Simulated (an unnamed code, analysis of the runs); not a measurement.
# Scatterers in a linear C chain

Which defect blocks the current most, and in which spin?

Program: the unnamed code. Level of theory: DFT RPBE, plane waves, PAW; relaxation of a chain's period, in the first sound run; inputs show where later runs differ. Results are calculated unless marked as measured.

Report form: the programs' logs are mostly left out.

## 1. The structure

The cell holds 1 atom: 1 C. Cell: a = 7.500 Å, b = 7.500 Å, c = 1.414 Å, α = 90.0°, β = 90.0°, γ = 90.0°. Vacuum lies along a and b. The structure's axis is c.

## 2. The relaxed wire

Band widths follow the bond lengths, so the chain is relaxed first. The atoms and the third cell vector are free; the box across stays fixed as vacuum. Moments are seeded so that a magnetic state can form if it lies lower. A Fermi-Dirac smearing is set since the result may be a metal. The pressure printed is a third of the stress's trace over the whole box, vacuum included; only the stress along the axis is relaxed.

The input, input.yaml:

```yaml
crystal:
  lattice:
    - [7.5, 0.0, 0.0]
    - [0.0, 7.5, 0.0]
    - [0.0, 0.0, 1.4136]
  atoms:
    - { symbol: C, position: [0.5, 0.5, 0.0], spin: 0.3 }
magnetization:
  spin_polarized: true
kpoints:
  mp_grid: { grid: [1, 1, 57] }
scf:
  occupations: { method: fermi_dirac, width: 0.05 }
hamiltonian:
  xc: rpbe
relax:
  cell: { fix: [a, b, alpha, beta, gamma] }
  max_steps: 60
```

On the command line:

```bash
dft run input.yaml --threads 4 --pin off --max-ram 8192MiB --backend cpu --events-out ev --progress --plain --runs-dir out
```

Elapsed: 3.3 s, on 4 threads of AMD EPYC 9R14 (Zen 4), shared host; peak memory 0.37 GiB; 11 s of CPU time.

The steps of the relaxation:

```csv
step,energy less that of the first step (eV),largest force component (eV/Å),pressure (GPa),volume (Å³)
1,0.0000,0.0000,-6.38,79.52
2,-0.3680,0.0000,-3.50,75.64
3,-0.4773,0.0000,0.84,71.76
4,-0.4818,0.0000,0.01,72.39
5*,-0.4807,0.0000,-0.01,72.39
6,-0.4807,0.0000,0.01,72.38
7*,-0.4807,0.0000,0.01,72.38
```

Relaxation steps marked * repeat the geometry before them on a plane-wave basis chosen anew for their cell, so energy and pressure can jump there.

```csv
cell as run,before,after,change
c (Å),1.414,1.287,-9.0 %
```

Final coordinates:

```
C
1.0
     7.50000    0.00000    0.00000
     0.00000    7.50000    0.00000
     0.00000    0.00000    1.28673
C
1
Direct
  0.50000 0.50000 0.00000
```

This step gave:

```yaml
energy_at_zero_smearing: -251.3589 eV
cell_length_along_the_wire: 1.287 Å
```

The cell's length comes to 1.287 Å with no moment.

## 3. The wire at its relaxed period

This step: DFT RPBE, plane waves, PAW; channels and complex bands of a perfect chain (unnamed code).

At the relaxed period the Bloch states of the perfect chain are found at each energy: those that move forward count the open channels, and those that decay describe how a disturbance dies away inside the wire itself. An energy step of 0.035 eV is under the 0.039 eV that the program asks for its thermal average at 300 K.

input.yaml, the sections that differ from step 2:

```yaml
crystal:
  lattice:
    - [7.5, 0.0, 0.0]
    - [0.0, 7.5, 0.0]
    - [0.0, 0.0, 1.2867277141]
  atoms:
    - { symbol: C, position: [0.5, 0.5, 0.0] }
kpoints:
  mp_grid: { grid: [1, 1, 63] }
output:
  transmission:
    e_range: [-2, 2]
    de: 0.035
    kmesh: [1, 1]
    reduced_basis: true
    leads: [[0, 0]]
# scf, hamiltonian: as in step 2
# magnetization: removed
# relax: removed
```

The job ended after 2.8 s (4 threads; peak memory 0.39 GiB).

Numbers from this step:

```
energy at zero smearing                                  : -251.3595 eV
channels at the energy nearest the Fermi level, one spin : 2
conductance of the lead as this run defines it           : 2.000 G₀
band gap                                                 : 0 eV
```

The open channels of the lead, one spin stays at 2 for energy from -2 to 1.99 eV.

The slowest values at each energy, most degenerate partners merged, listed up to 1.5 1/Å. The Im kz of the slowest decaying states by energy, zero at the Fermi level:

```csv
energy (eV),decay 1 (Å⁻¹),decay 2 (Å⁻¹),decay 3 (Å⁻¹),decay 4 (Å⁻¹)
-2.0000,0.842,1.25,1.45,1.50
-1.7550,0.844,1.22,1.43,1.48
-1.5100,0.845,1.20,1.41,1.45
-1.2650,0.845,1.17,1.38,1.43
-0.9850,0.845,1.14,1.36,1.40
-0.7400,0.844,1.11,1.33,1.38
-0.4950,0.842,1.08,1.31,1.36
-0.2500,0.840,1.05,1.28,1.33
-0.0050,0.837,1.01,1.26,1.31
0.2400,0.834,0.981,1.23,1.28
0.4850,0.830,0.947,1.21,1.26
0.7650,0.824,0.906,1.17,1.23
1.0100,0.819,0.869,1.15,1.20
1.2550,0.813,0.830,1.12,1.18
1.5000,0.789,0.806,1.09,1.15
1.7450,0.746,0.799,1.06,1.12
```

By hand: the program gives 2.7549 × 10^14 S/m² over the cell's cross-section of 56.25 Å² = 5.625 × 10^-19 m², so one cell conducts 1.550 × 10^-4 S. Divided by G0 = 2e²/h = 7.748 × 10^-5 S this is 2.00 G0, a resistance of 6.45 kΩ.

At the computed energy nearest the Fermi level there are 2 channels a spin, and the thermal average gives 2.00 G₀.

## 4. Relaxing the junction, 18 atoms, defect HH set into the chain

This step: DFT RPBE, plane waves, PAW; relaxation of a junction in a chain, ends held (unnamed code).

System of this step: linear C chain, HH set into the chain. The cell holds 18 atoms: 16 C and 2 H. Cell: a = 7.500 Å, b = 7.500 Å, c = 22.057 Å, α = 90.0°, β = 90.0°, γ = 90.0°. Regions: held atoms, 7 atoms (7 C); free atoms, 11 atoms (9 C and 2 H). Vacuum lies along a and b. The structure's axis is c.

11 atoms at the defect are free to relax, while 7 stay where the perfect chain has them, so that the ends still repeat as a lead.

The input, input.yaml:

```yaml
crystal:
  lattice:
    - [7.5, 0.0, 0.0]
    - [0.0, 7.5, 0.0]
    - [0.0, 0.0, 22.0570434259]
  atoms:
    - { symbol: C, position: [0.5, 0.5, 0.0] }
    - { symbol: C, position: [0.5, 0.5, 0.058336364] }
    - { symbol: C, position: [0.5, 0.5, 0.116672728] }
    - { symbol: C, position: [0.5, 0.5, 0.175009092] }
    - { symbol: C, position: [0.5, 0.5, 0.233345456] }
    - { symbol: C, position: [0.5, 0.5, 0.29168182] }
    - { symbol: C, position: [0.5, 0.5, 0.350018184] }
    - { symbol: C, position: [0.5, 0.5, 0.408354548] }
    - { symbol: C, position: [0.5, 0.5, 0.466690912] }
    - { symbol: C, position: [0.5, 0.5, 0.591645452] }
    - { symbol: C, position: [0.5, 0.5, 0.649981816] }
    - { symbol: C, position: [0.5, 0.5, 0.70831818] }
    - { symbol: C, position: [0.5, 0.5, 0.766654544] }
    - { symbol: C, position: [0.5, 0.5, 0.824990908] }
    - { symbol: C, position: [0.5, 0.5, 0.883327272] }
    - { symbol: C, position: [0.5, 0.5, 0.941663636] }
    - { symbol: H, position: [0.5, 0.5, 0.512775964] }
    - { symbol: H, position: [0.5, 0.5, 0.551312407] }
kpoints:
  mp_grid: { grid: [1, 1, 3] }
scf:
  occupations: { method: fermi_dirac, width: 0.05 }
hamiltonian:
  xc: rpbe
relax:
  constraints: [{ sites: [0, 1, 2, 3, 13, 14, 15] }]
  f_tol: 0.03
  max_steps: 40
```

Run time: 11 s. Hardware: 4 threads; peak memory 1.1 GiB.

Step by step:

```csv
step,energy less that of the first step (eV),largest force component (eV/Å)
1,0.0000,16.9507
2,-2.0185,1.8496
3,-2.0570,1.7575
4,-2.0999,0.3707
5,-2.1008,0.0439
6,-2.1008,0.0076
```

Forces are held to the 8 operations that the run works with; a distortion that breaks them can't arise in this run.

The atoms that moved most (Å):

```csv
atom,dx,dy,dz,length
C9,0.000,0.000,-0.206,0.206
H17,0.000,0.000,-0.206,0.206
C10,0.000,0.000,0.150,0.150
C7,0.000,0.000,-0.133,0.133
C8,0.000,0.000,-0.121,0.121
C12,0.000,0.000,0.075,0.075
C11,0.000,0.000,0.065,0.065
C6,0.000,0.000,-0.064,0.064
```

Final coordinates:

```cif
data_structure
_symmetry_space_group_name_H-M 'P 1'
_symmetry_Int_Tables_number 1
_cell_length_a 7.5000
_cell_length_b 7.5000
_cell_length_c 22.0570
_cell_angle_alpha 90.000
_cell_angle_beta 90.000
_cell_angle_gamma 90.000
_cell_volume 1240.71
loop_
_atom_site_label
_atom_site_type_symbol
_atom_site_fract_x
_atom_site_fract_y
_atom_site_fract_z
_atom_site_occupancy
C1 C 0.50000 0.50000 0.00000 1
C2 C 0.50000 0.50000 0.05834 1
C3 C 0.50000 0.50000 0.11667 1
C4 C 0.50000 0.50000 0.17501 1
C5 C 0.50000 0.50000 0.23060 1
C6 C 0.50000 0.50000 0.28878 1
C7 C 0.50000 0.50000 0.34400 1
C8 C 0.50000 0.50000 0.40287 1
C9 C 0.50000 0.50000 0.45734 1
C10 C 0.50000 0.50000 0.59844 1
C11 C 0.50000 0.50000 0.65294 1
C12 C 0.50000 0.50000 0.71173 1
C13 C 0.50000 0.50000 0.76708 1
C14 C 0.50000 0.50000 0.82499 1
C15 C 0.50000 0.50000 0.88333 1
C16 C 0.50000 0.50000 0.94166 1
H17 H 0.50000 0.50000 0.50345 1
H18 H 0.50000 0.50000 0.55232 1
```

The largest force component on a free atom ends at 0.008 eV/Å, under the limit of 0.03. The first H ends nearest to C at 1.02 Å.

## 5. Transmission, 18 atoms, defect HH set into the chain

This step: DFT RPBE, plane waves, PAW; transmission of a junction in a chain (unnamed code).

The cell is now read as a scatterer between two semi-infinite leads, named by two sites one period apart. The scattering states in its self-consistent potential are matched to the leads' states at each energy. One point across is taken, as for a wire in vacuum.

The input, input.yaml:

```yaml
crystal:
  lattice:
    - [7.5, 0.0, 0.0]
    - [0.0, 7.5, 0.0]
    - [0.0, 0.0, 22.0570434259]
  atoms:
    - { symbol: C, position: [0.5, 0.5, 0.0] }
    - { symbol: C, position: [0.5, 0.5, 0.058336364] }
    - { symbol: C, position: [0.5, 0.5, 0.116672728] }
    - { symbol: C, position: [0.5, 0.5, 0.175009092] }
    - { symbol: C, position: [0.5, 0.5, 0.230601476] }
    - { symbol: C, position: [0.5, 0.5, 0.2887771008] }
    - { symbol: C, position: [0.5, 0.5, 0.3440014763] }
    - { symbol: C, position: [0.5, 0.5, 0.4028740367] }
    - { symbol: C, position: [0.5, 0.5, 0.4573356261] }
    - { symbol: C, position: [0.5, 0.5, 0.5984360725] }
    - { symbol: C, position: [0.5, 0.5, 0.6529373757] }
    - { symbol: C, position: [0.5, 0.5, 0.711726624] }
    - { symbol: C, position: [0.5, 0.5, 0.7670830036] }
    - { symbol: C, position: [0.5, 0.5, 0.824990908] }
    - { symbol: C, position: [0.5, 0.5, 0.883327272] }
    - { symbol: C, position: [0.5, 0.5, 0.941663636] }
    - { symbol: H, position: [0.5, 0.5, 0.5034501977] }
    - { symbol: H, position: [0.5, 0.5, 0.5523246215] }
kpoints:
  mp_grid: { grid: [1, 1, 6] }
scf:
  occupations: { method: fermi_dirac, width: 0.05 }
hamiltonian:
  xc: rpbe
output:
  transmission:
    e_range: [-2, 2]
    de: 0.035
    kmesh: [1, 1]
    reduced_basis: true
    leads: [[15, 0]]
  dos: { projected: true, e_range: [-4, 3] }
  write_potential: true
  write_density: true
  volumetric_format: npy
  elf: true
```

The job ended after 15 s (4 threads; peak memory 1.4 GiB; 47 s of CPU time).

Numbers from this step:

```yaml
transmission_at_the_energy_nearest_the_fermi_level_one_spin: 0.02667
step_of_the_lead_s_hamiltonian: 5.8 meV
conductance_of_the_junction: 0.02673 G₀
```

Transmission, one spin against energy, zero at the Fermi level:

```csv
energy (eV),"transmission, one spin"
-2.000,0.0264
-1.895,0.0255
-1.790,0.0247
-1.685,0.0239
-1.615,0.0234
-1.510,0.0228
-1.405,0.0223
-1.300,0.0220
-1.195,0.0218
-1.090,0.0217
-0.985,0.0218
-0.915,0.0219
-0.810,0.0221
-0.705,0.0224
-0.600,0.0228
-0.495,0.0233
-0.390,0.0239
-0.285,0.0245
-0.215,0.0250
-0.110,0.0258
-0.005,0.0267
0.100,0.0277
0.205,0.0288
0.310,0.0301
0.415,0.0316
0.485,0.0327
0.590,0.0345
0.695,0.0366
0.800,0.0390
0.905,0.0418
1.010,0.0449
1.115,0.0485
1.185,0.0512
1.290,0.0558
1.395,0.0610
1.500,0.0669
1.605,0.0737
1.710,0.0813
1.815,0.0898
1.885,0.0961
```

The open channels of the lead, one spin stays at 2 for energy from -2 to 1.99 eV.

Projected DOS an atom over height of the atomic layer and energy from the Fermi level.  broadened by a Gaussian of 0.15 eV, since few k-points sample the long cell.

Ten even steps from '0' (0.00 states/eV) to '9' (1.11 states/eV), each cell a mean:
```
000000000000000000
000000000000000000
324150404005050514
437170706007081826
001010101001010101
000000000000000000
000000000000000000
101010101001010101
547271706007081826
324140404004050513
000000000000000000
000000000000000000
220303213003112030
660908539007246091
110202102002011020
000000000000000000
127126046006406217
127126056006507217
000000000001000000
440141043003501520
780272075007903940
120010011001200210
```
Columns: height of the atomic layer (Å) from 0 to 20.8 (not evenly spaced); rows upwards: energy from the Fermi level (eV) from -3.98 to 1.47.

ELF in the ca plane at fractional y = 0.500, with atoms of C and H within 0.2 Å of it. It is the smooth field of the valence electrons, not physical close to the nuclei.

Ten even steps from '0' (0.00 × 1e-1) to '9' (9.90 × 1e-1), each cell a mean:
```
00000000000000000000000000000000000000000000
00000000000000000000000000000000000000000000
00000000000000000000000000000000000000000000
00000000000000000000000000000000000000000000
00000000000010000011110000001111000000000000
11112221111222111123332000012333211122221112
44445554334555433456654200134566533345544344
66667776666777666678766621466678766667766666
58856865775786587578658963897578658757855875
17713831771483187148329985997148228615822860
37735853772584387258439974997368448726834862
67767876776787677678767841687678767767866776
55556665555666544567665410245677654556665555
32223332222343222245543100023454321233432223
10001111000111000012221000001222100011110001
00000000000000000001110000000110000000000000
00000000000000000000000000000000000000000000
00000000000000000000000000000000000000000000
00000000000000000000000000000000000000000000
00000000000000000000000000000000000000000000
```
Columns run along c (16.0 Å, from fractional 0.12 to 0.84 of the cell), rows up along a (7.5 Å). Atoms in or near the plane, at fractional coordinates: C at (0.18, 0.50), C at (0.23, 0.50), C at (0.29, 0.50), C at (0.34, 0.50), C at (0.40, 0.50), C at (0.46, 0.50), C at (0.60, 0.50), C at (0.65, 0.50), C at (0.71, 0.50), C at (0.77, 0.50), C at (0.82, 0.50), H at (0.50, 0.50), H at (0.55, 0.50).

Electrostatic potential energy in the ca plane at fractional y = 0.500, with atoms of C and H within 0.2 Å of it. With pseudopotentials it is smooth inside the atoms' cores, unlike the true potential.

Ten even steps from '0' (-69 eV) to '9' (1 eV), each cell a mean:
```
99999999999999999999999999999999999999999999
99999999999999999999999999999999999999999999
99999999999999999999999999999999999999999999
99999999999999999999999999999999999999999999
99999999999999999999999999999999999999999999
99999999999999999999999999999999999999999999
99999999999999999999999999999999999999999999
89988988998898899889889999999889889888988988
36634743663464366356437788886356446535644653
02200300220030032002003247232013003201300310
04411521440241144124115568563124115302411530
68877877886787788678778999998678778767877876
99999999999999999999999999999999999999999999
99999999999999999999999999999999999999999999
99999999999999999999999999999999999999999999
99999999999999999999999999999999999999999999
99999999999999999999999999999999999999999999
99999999999999999999999999999999999999999999
99999999999999999999999999999999999999999999
99999999999999999999999999999999999999999999
```
Columns run along c (16.0 Å, from fractional 0.12 to 0.84 of the cell; values clipped at the 3rd and 97th percentile), rows up along a (7.5 Å). Atoms in or near the plane, at fractional coordinates: C at (0.18, 0.50), C at (0.23, 0.50), C at (0.29, 0.50), C at (0.34, 0.50), C at (0.40, 0.50), C at (0.46, 0.50), C at (0.60, 0.50), C at (0.65, 0.50), C at (0.71, 0.50), C at (0.77, 0.50), C at (0.82, 0.50), H at (0.50, 0.50), H at (0.55, 0.50).

Valence density in the ca plane at fractional y = 0.500, with atoms of C and H within 0.2 Å of it. It is the smooth field of the valence electrons, not physical close to the nuclei.

Values in e/Å³, 11 rows by 16 columns, each cell a mean:
```
0.0 0.0 0.0 0.0 0.0 0.0 0.0 0.0 0.0 0.0 0.0 0.0 0.0 0.0 0.0 0.0
0.0 0.0 0.0 0.0 0.0 0.0 0.0 0.0 0.0 0.0 0.0 0.0 0.0 0.0 0.0 0.0
0.0 0.0 0.0 0.0 0.0 0.0 0.0 0.0 0.0 0.0 0.0 0.0 0.0 0.0 0.0 0.0
0.1 0.1 0.1 0.1 0.1 0.1 0.1 0.1 0.0 0.0 0.1 0.1 0.1 0.1 0.1 0.1
1.0 1.1 1.1 1.0 1.1 1.0 1.1 1.1 0.6 0.3 0.9 1.2 1.0 1.1 1.1 1.0
2.0 2.0 2.0 2.0 2.2 2.0 2.0 2.1 1.6 1.0 1.8 2.2 2.0 2.1 2.0 2.0
0.6 0.6 0.6 0.6 0.7 0.6 0.6 0.6 0.3 0.2 0.5 0.7 0.6 0.6 0.6 0.6
0.1 0.1 0.1 0.0 0.1 0.0 0.1 0.1 0.0 0.0 0.0 0.1 0.0 0.1 0.1 0.1
0.0 0.0 0.0 0.0 0.0 0.0 0.0 0.0 0.0 0.0 0.0 0.0 0.0 0.0 0.0 0.0
0.0 0.0 0.0 0.0 0.0 0.0 0.0 0.0 0.0 0.0 0.0 0.0 0.0 0.0 0.0 0.0
0.0 0.0 0.0 0.0 0.0 0.0 0.0 0.0 0.0 0.0 0.0 0.0 0.0 0.0 0.0 0.0
```
Columns run along c (16.0 Å, from fractional 0.12 to 0.84 of the cell), rows up along a (7.5 Å). Atoms in or near the plane, at fractional coordinates: C at (0.18, 0.50), C at (0.23, 0.50), C at (0.29, 0.50), C at (0.34, 0.50), C at (0.40, 0.50), C at (0.46, 0.50), C at (0.60, 0.50), C at (0.65, 0.50), C at (0.71, 0.50), C at (0.77, 0.50), C at (0.82, 0.50), H at (0.50, 0.50), H at (0.55, 0.50).

By hand: the program gives 3.6816 × 10^12 S/m² over the cell's cross-section of 56.25 Å² = 5.625 × 10^-19 m², so one cell conducts 2.071 × 10^-6 S. Divided by G0 = 2e²/h = 7.748 × 10^-5 S this is 0.0267 G0, a resistance of 483 kΩ.

The conductance is 0.0267 G₀, with 2 channels a spin open in the lead. The lead's Hamiltonian steps by 5.8 meV, which the program lets pass, though it counts in the error estimate.

## 6. Conductance and thermopower from T(E), 18 atoms

This step: Landauer integrals over the computed T(E), interpolated linearly between its energies (analysis of the runs above).

Conductance and thermopower are moments of T(E) over the thermal window; sliding the window along E stands for a gate that leaves T(E) rigid.

This step gave:

```yaml
conductance_at_300_k_interpolated_from_t_e: 0.02673 G₀
thermopower_at_300_k: -2.505 μV/K
lorenz_number_over_l0: 1.001
```

T(E) held rigid; rough near sharp steps of T(E). Table of conductance at 300 K by shift of the leads' level:

```csv
shift of the leads' level (eV),conductance at 300 K (G₀)
-1.65,0.0236
-1.55,0.0230
-1.45,0.0225
-1.40,0.0223
-1.30,0.0220
-1.20,0.0218
-1.10,0.0217
-1.05,0.0217
-0.95,0.0218
-0.85,0.0220
-0.75,0.0223
-0.65,0.0226
-0.60,0.0228
-0.50,0.0233
-0.40,0.0238
-0.30,0.0244
-0.20,0.0251
-0.15,0.0255
-0.05,0.0263
0.05,0.0272
0.15,0.0282
0.20,0.0288
0.30,0.0300
0.40,0.0314
0.50,0.0330
0.60,0.0347
0.65,0.0357
0.75,0.0379
0.85,0.0403
0.95,0.0431
1.05,0.0463
1.10,0.0480
1.20,0.0519
1.30,0.0563
1.40,0.0613
1.45,0.0641
1.55,0.0701
1.65,0.0769
```

T(E) held rigid; rough near sharp steps of T(E). Thermopower at 300 K against shift of the leads' level:

```csv
shift of the leads' level (eV),thermopower at 300 K (μV/K)
-1.6,1.96
-1.4,1.22
-1.2,0.432
-1.0,-0.284
-0.8,-0.876
-0.6,-1.35
-0.4,-1.75
-0.2,-2.12
0.0,-2.50
0.2,-2.94
0.4,-3.43
0.6,-3.99
0.8,-4.60
1.0,-5.22
1.2,-5.83
1.4,-6.37
1.6,-6.78
```

The two levels move by half the bias each and T(E) is held rigid. The current from the zero-bias T(E) by bias:

```csv
bias (V),current from the zero-bias T(E) (μA)
0.000,0
0.100,0.207
0.200,0.414
0.300,0.622
0.400,0.831
0.500,1.04
0.600,1.25
0.700,1.46
0.800,1.67
0.900,1.89
1.000,2.11
1.100,2.32
1.200,2.55
1.300,2.77
1.400,3.00
1.500,3.23
1.600,3.46
1.700,3.70
1.800,3.95
1.900,4.20
2.000,4.45
```

By hand, Mott's formula: S = −(π²k²T/3e) d ln T/dE, and π²k²T/3e = 7.33 μV/K × eV at 300 K. The computed T is 0.0261 at -0.075 eV and 0.0273 at +0.065 eV, so d ln T/dE ≈ 0.340 per eV and S ≈ -2.49 μV/K, against -2.50 from the integrals.

The thermopower is -2.50 μV/K. The Lorenz ratio is 1.00, where the Wiedemann-Franz law gives 1. Moving the level by up to 0.1 eV either way gives -2.7 to -2.3 μV/K.

(Part 1 of 3 ends here.)

[Logs are printed without paths, hosts, clocks, repeated set-up lines and the standing remarks that a program may print on its own settings, such as how far it seeks lower states.]

[Hosts, paths, dates, database ids (printed as entryN), source tags and the programs' standing remarks are cut or masked in the printed files.]
